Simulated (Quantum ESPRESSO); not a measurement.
# ZnS (4H polytype, cell built by hand): band edges, effective masses and transport, part 5 of 6

Wanted: the gap, valleys, effective masses and constant-relaxation-time transport of ZnS (4H polytype, cell built by hand).

Quantum ESPRESSO 7.5; DFT PBEsol, scalar-relativistic, plane waves, GBRV ultrasoft pseudopotentials.

So far, gap on the ground-state mesh (eV): step 2 (a first look on a coarse mesh) 2.00; step 3 (relaxation) 2.13. The relaxed cell has a = 3.781, c = 12.380 Å (conventional setting).

**6. Bands along a path**

Eigenvalues along a path through the zone show the dispersion between the points of the mesh.

A path through the symmetry points, for the eye.

The input, bands.in:

```
&control
  verbosity = 'high'
   calculation = 'bands'
   prefix = 'x'
   outdir = './tmp'
   pseudo_dir = './pseudo'
/
&system
  nbnd = 66
   ibrav = 0
   nat = 8
   ntyp = 2
   ecutwfc = 45.0
   ecutrho = 270.0
   occupations = 'fixed'
/
&electrons
  diago_full_acc = .true.
  diago_thr_init = 1.0d-9
   conv_thr = 1.0d-12
   mixing_beta = 0.7
   electron_maxstep = 100
/
ATOMIC_SPECIES
 Zn     65.3800  Zn.upf
 S      32.0600  S.upf
CELL_PARAMETERS angstrom
     3.780562249    0.000000000    0.000000000
    -1.890281124    3.274062948    0.000000000
     0.000000000    0.000000000   12.379784725
ATOMIC_POSITIONS crystal
 Zn     0.666666667   0.333333333   0.000074356
 Zn     0.000000000   0.000000000   0.250146544
 Zn     0.333333333   0.666666667   0.500074356
 Zn     0.000000000   0.000000000   0.750146544
 S      0.666666667   0.333333333   0.187568864
 S      0.000000000   0.000000000   0.437210236
 S      0.333333333   0.666666667   0.687568864
 S      0.000000000   0.000000000   0.937210236
K_POINTS crystal
 75
   0.000000000  0.000000000  0.000000000 1
   0.062500000  0.000000000  0.000000000 1
   0.125000000  0.000000000  0.000000000 1
   0.187500000  0.000000000  0.000000000 1
   0.250000000  0.000000000  0.000000000 1
   0.312500000  0.000000000  0.000000000 1
   0.375000000  0.000000000  0.000000000 1
   0.437500000  0.000000000  0.000000000 1
      [... 67 more points cut here ...]
```

Launch:

```sh
> OMP_NUM_THREADS=1 mpirun -n 4 pw.x -nk 4 -in bands.in > bands.out
```

Log:

```text
[banner, memory and clock lines left out]
Program PWSCF v.7.5

     Atomic positions and unit cell read from directory:
     ./tmp/x.save/

     Message from routine setup:
     using ibrav=0 with symmetry is DISCOURAGED, use correct ibrav instead

     G-vector sticks info

     bravais-lattice index     =            0
     lattice parameter (alat)  =       7.1442  a.u.
     unit-cell volume          =    1034.0776 (a.u.)^3
     number of atoms/cell      =            8
     number of atomic types    =            2
     number of electrons       =       104.00
     number of Kohn-Sham states=           66
     kinetic-energy cutoff     =      45.0000  Ry
     charge density cutoff     =     270.0000  Ry
     Exchange-correlation= SLA  PW   PSX  PSC
                           (   1   4  10   8   0   0   0)

     celldm(1)=   7.144227  celldm(2)=   0.000000  celldm(3)=   0.000000
     celldm(4)=   0.000000  celldm(5)=   0.000000  celldm(6)=   0.000000

     crystal axes: (cart. coord. in units of alat)
               a(1) = (   1.000000   0.000000   0.000000 )
               a(2) = (  -0.500000   0.866025   0.000000 )
               a(3) = (   0.000000   0.000000   3.274588 )

     reciprocal axes: (cart. coord. in units 2 pi/alat)
               b(1) = (  1.000000  0.577350 -0.000000 )
               b(2) = (  0.000000  1.154701  0.000000 )
               b(3) = (  0.000000 -0.000000  0.305382 )

     PseudoPot. # 1 for Zn read from file:
     ./pseudo/Zn.upf
     Pseudo is Ultrasoft, Zval = 20.0
     Using radial grid of  943 points,  6 beta functions with:
                l(1) =   0
                l(2) =   0
                l(3) =   1
                l(4) =   1
                l(5) =   2
                l(6) =   2
     Q(r) pseudized with  8 coefficients,  rinner =    1.100   1.100   1.100
                                                       1.100   1.100

     PseudoPot. # 2 for S  read from file:
     ./pseudo/S.upf
     Pseudo is Ultrasoft + core correction, Zval =  6.0
     Using radial grid of  907 points,  6 beta functions with:
                l(1) =   0
                l(2) =   0
                l(3) =   1
                l(4) =   1
                l(5) =   2
                l(6) =   2
     Q(r) pseudized with  8 coefficients,  rinner =    1.300   1.300   1.300
                                                       1.300   1.300

     atomic species   valence    mass     pseudopotential
     Zn               20.00    65.38000     Zn( 1.00)
     S                 6.00    32.06000     S ( 1.00)

     12 Sym. Ops. (no inversion) found ( 6 have fractional translation)

   Cartesian axes

     site n.     atom                  positions (alat units)
         1        Zn     tau(   1) = (   0.5000000   0.2886751   0.0002435  )
         2        Zn     tau(   2) = (   0.0000000   0.0000000   0.8191269  )
         3        Zn     tau(   3) = (  -0.0000000   0.5773503   1.6375376  )
         4        Zn     tau(   4) = (   0.0000000   0.0000000   2.4564211  )
         5        S      tau(   5) = (   0.5000000   0.2886751   0.6142108  )
         6        S      tau(   6) = (   0.0000000   0.0000000   1.4316835  )
         7        S      tau(   7) = (  -0.0000000   0.5773503   2.2515049  )
         8        S      tau(   8) = (   0.0000000   0.0000000   3.0689776  )

   Crystallographic axes

     site n.     atom                  positions (cryst. coord.)
         1        Zn     tau(   1) = (  0.6666667  0.3333333  0.0000744  )
         2        Zn     tau(   2) = (  0.0000000  0.0000000  0.2501465  )
         3        Zn     tau(   3) = (  0.3333333  0.6666667  0.5000744  )
         4        Zn     tau(   4) = (  0.0000000  0.0000000  0.7501465  )
         5        S      tau(   5) = (  0.6666667  0.3333333  0.1875689  )
         6        S      tau(   6) = (  0.0000000  0.0000000  0.4372102  )
         7        S      tau(   7) = (  0.3333333  0.6666667  0.6875689  )
         8        S      tau(   8) = (  0.0000000  0.0000000  0.9372102  )

     number of k points=    75
                       cart. coord. in units 2pi/alat
        k(    1) = (   0.0000000   0.0000000   0.0000000), wk =   0.0266667
        k(    2) = (   0.0625000   0.0360844   0.0000000), wk =   0.0266667
        k(    3) = (   0.1250000   0.0721688   0.0000000), wk =   0.0266667
        k(    4) = (   0.1875000   0.1082532   0.0000000), wk =   0.0266667
        k(    5) = (   0.2500000   0.1443376   0.0000000), wk =   0.0266667
        k(    6) = (   0.3125000   0.1804220   0.0000000), wk =   0.0266667
        [...]

                       cryst. coord.
        k(    1) = (   0.0000000   0.0000000   0.0000000), wk =   0.0266667
        k(    2) = (   0.0625000   0.0000000   0.0000000), wk =   0.0266667
        k(    3) = (   0.1250000   0.0000000   0.0000000), wk =   0.0266667
        k(    4) = (   0.1875000   0.0000000   0.0000000), wk =   0.0266667
        k(    5) = (   0.2500000   0.0000000   0.0000000), wk =   0.0266667
        k(    6) = (   0.3125000  -0.0000000   0.0000000), wk =   0.0266667
        [...]

     Dense  grid:    77457 G-vectors     FFT dimensions: (  40,  40, 128)

     Smooth grid:    42147 G-vectors     FFT dimensions: (  32,  32, 100)

     Dynamical RAM for                 wfc:       5.31 MB

     Dynamical RAM for     wfc (w. buffer):       5.31 MB

     Dynamical RAM for           str. fact:       2.36 MB

     Dynamical RAM for           local pot:       0.00 MB

     Dynamical RAM for          nlocal pot:      11.58 MB

     Dynamical RAM for                qrad:       2.64 MB

     Dynamical RAM for          rho,v,vnew:       8.23 MB

     Dynamical RAM for           G-vectors:       4.75 MB

     Dynamical RAM for          h,s,v(r/c):       0.80 MB

     Dynamical RAM for          <psi|beta>:       0.15 MB

     Dynamical RAM for                 psi:      10.62 MB

     Dynamical RAM for                hpsi:      10.62 MB

     Dynamical RAM for                spsi:      10.62 MB

     Dynamical RAM for      wfcinit/wfcrot:      10.72 MB

     Dynamical RAM for           addusdens:      57.03 MB

     The potential is recalculated from file :
     ./tmp/x.save/charge-density

     Starting wfcs are   68 randomized atomic wfcs

     Band Structure Calculation
     Davidson diagonalization with overlap

     Computing kpt #:     1  of    19 on this pool

     Computing kpt #:     2  of    19 on this pool

     Computing kpt #:     3  of    19 on this pool

     Computing kpt #:     4  of    19 on this pool

     Computing kpt #:     5  of    19 on this pool

     Computing kpt #:     6  of    19 on this pool

     Computing kpt #:     7  of    19 on this pool

     Computing kpt #:     8  of    19 on this pool

     Computing kpt #:     9  of    19 on this pool

     Computing kpt #:    10  of    19 on this pool

     Computing kpt #:    11  of    19 on this pool

     Computing kpt #:    12  of    19 on this pool

     Computing kpt #:    13  of    19 on this pool

     Computing kpt #:    14  of    19 on this pool

     Computing kpt #:    15  of    19 on this pool

     Computing kpt #:    16  of    19 on this pool

     Computing kpt #:    17  of    19 on this pool

     Computing kpt #:    18  of    19 on this pool

     Computing kpt #:    19  of    19 on this pool

     ethr =  1.00E-09,  avg # of iterations = 35.8

     End of band structure calculation

          k = 0.0000 0.0000 0.0000 (  5275 PWs)   bands (ev):

  -117.5946-117.5946-117.5866-117.5866 -71.9241 -71.9241 -71.9241 -71.9241
   -71.9227 -71.9227 -71.9162 -71.9160 -71.9156 -71.9156 -71.9156 -71.9156
    -6.3039  -5.8545  -5.8435  -5.2987   0.5801   0.5882   0.5882   0.5911
     0.6117   0.6299   0.6299   0.6542   0.6542   0.6929   0.6929   1.0931
     1.0931   1.1014   1.1014   1.1334   1.1334   1.1512   1.1512   1.3061
     1.5151   4.1065   4.1296   6.1465   6.1465   6.5760   6.5760   6.5886
     6.5886   7.0340   7.0803   7.0803   9.2109  10.2083  10.4308  10.6823
    13.2797  13.2797  13.3981  13.5957  13.5957  13.8267  13.9170  14.0953
    14.0953  14.2498

          k = 0.0625 0.0361 0.0000 (  5285 PWs)   bands (ev):

  -117.5946-117.5946-117.5866-117.5866 -71.9241 -71.9241 -71.9241 -71.9241
   -71.9228 -71.9227 -71.9162 -71.9161 -71.9156 -71.9156 -71.9156 -71.9156
    -6.2754  -5.8307  -5.8197  -5.2825   0.5821   0.5868   0.5899   0.5940
     0.5997   0.6369   0.6458   0.6609   0.6613   0.6945   0.7013   1.0863
     1.0889   1.1038   1.1053   1.1216   1.1328   1.1348   1.1530   1.3325
     1.5543   4.1025   4.1253   5.9110   6.0760   6.3749   6.3953   6.5228
     6.5330   6.7916   6.9981   7.0452   9.4823  10.4324  10.6425  10.8938
    13.1471  13.2774  13.3573  13.4387  13.5309  13.7150  13.9679  14.1420
    14.1687  14.3922

          k = 0.1250 0.0722 0.0000 (  5281 PWs)   bands (ev):

  -117.5946-117.5946-117.5866-117.5866 -71.9241 -71.9241 -71.9241 -71.9240
   -71.9228 -71.9228 -71.9162 -71.9161 -71.9156 -71.9156 -71.9156 -71.9156
    -6.1921  -5.7617  -5.7506  -5.2364   0.5687   0.5793   0.5967   0.6040
[...]
14.4128  14.7076

          k = 0.1875 0.1083 0.0000 (  5293 PWs)   bands (ev):

  -117.5946-117.5946-117.5866-117.5866 -71.9241 -71.9241 -71.9241 -71.9241
[...]
12.4026  12.5202  13.1097  13.7649  13.7998  13.8228  14.1275  14.5215
    14.7859  15.0496

     [... levels at further points cut ...]
          k = 0.3333 0.5774 0.0000 (  5250 PWs)   bands (ev):

  -117.5945-117.5945-117.5866-117.5866 -71.9241 -71.9241 -71.9241 -71.9241
   -71.9228 -71.9228 -71.9162 -71.9161 -71.9157 -71.9157 -71.9156 -71.9156
    -5.0593  -5.0412  -5.0346  -5.0346   0.6614   0.6614   0.7150   0.7600
     0.7600   0.8231   0.8612   0.8612   0.9886   1.0245   1.0412   1.0412
     1.0811   1.0811   1.1320   1.1320   1.3458   1.4173   1.4173   1.4687
     2.1633   2.2382   2.2382   2.6289   3.4079   3.4079   4.4473   4.4473
     4.6301   5.2026   5.2026   5.6629  11.5185  11.8657  11.8657  12.1735
    12.1735  13.0479  13.9199  13.9199  14.4199  14.9918  15.4342  15.4342
    16.5691  16.5696

     XML data file, pseudopotentials, collected wavefunctions
```

The job ended after 88 s (4 MPI ranks of Arm Neoverse V2, shared host; peak memory 0.12 GiB).

Electronic bands along the path, in eV, zero at the Fermi or highest occupied level of the dense run; v1 is the highest filled band, c1 the lowest empty one:

```tsv
point	v4	v3	v2	v1	c1	c2	c3	c4
Γ	-0.49	-0.05	0.00	0.00	2.13	3.13	3.35	3.60
halfway	-1.15	-1.14	-0.60	-0.47	3.65	4.02	4.26	4.79
M	-1.70	-1.68	-1.19	-0.93	3.18	3.19	3.62	4.21
halfway	-1.96	-1.75	-1.49	-1.40	3.77	4.00	4.78	5.30
K	-2.45	-1.88	-1.88	-1.42	4.44	4.79	4.79	5.09
halfway	-1.69	-1.43	-1.02	-0.68	4.35	4.57	4.71	5.09
Γ	-0.49	-0.05	0.00	0.00	2.13	3.13	3.35	3.60
halfway	-0.32	-0.32	-0.04	-0.04	2.45	3.16	3.29	3.49
A	-0.15	-0.15	-0.15	-0.15	3.00	3.00	3.26	3.26
halfway	-0.92	-0.92	-0.69	-0.69	3.78	3.78	4.34	4.34
L	-1.61	-1.61	-1.17	-1.17	3.55	3.55	3.92	3.92
halfway	-2.10	-2.10	-1.41	-1.41	4.29	4.29	4.61	4.61
H	-1.93	-1.93	-1.72	-1.72	4.20	4.20	5.20	5.20
halfway	-1.34	-1.34	-0.81	-0.81	4.20	4.20	5.15	5.15
A	-0.15	-0.15	-0.15	-0.15	3.00	3.00	3.26	3.26
jump to L	-1.61	-1.61	-1.17	-1.17	3.55	3.55	3.92	3.92
halfway	-1.72	-1.42	-1.33	-0.99	3.35	3.35	3.70	4.08
M	-1.70	-1.68	-1.19	-0.93	3.18	3.19	3.62	4.21
jump to H	-1.93	-1.93	-1.72	-1.72	4.20	4.20	5.20	5.20
halfway	-2.29	-1.79	-1.79	-1.57	4.39	4.39	4.66	5.66
K	-2.45	-1.88	-1.88	-1.42	4.44	4.79	4.79	5.09
```

On this path the gap is direct, 2.13 eV, with the valence top at Γ and the conduction bottom at Γ.

(Part 5 of 6 ends here.)

[Launcher and loader lines and one remark on files are left out of these logs.]

[Logs are printed without paths, hosts, clocks, repeated set-up lines and the standing remarks that a program may print on its own settings, such as how far it seeks lower states.]

[Hosts, paths, dates, database ids (printed as entryN), source tags and the programs' standing remarks are cut or masked in the printed files.]
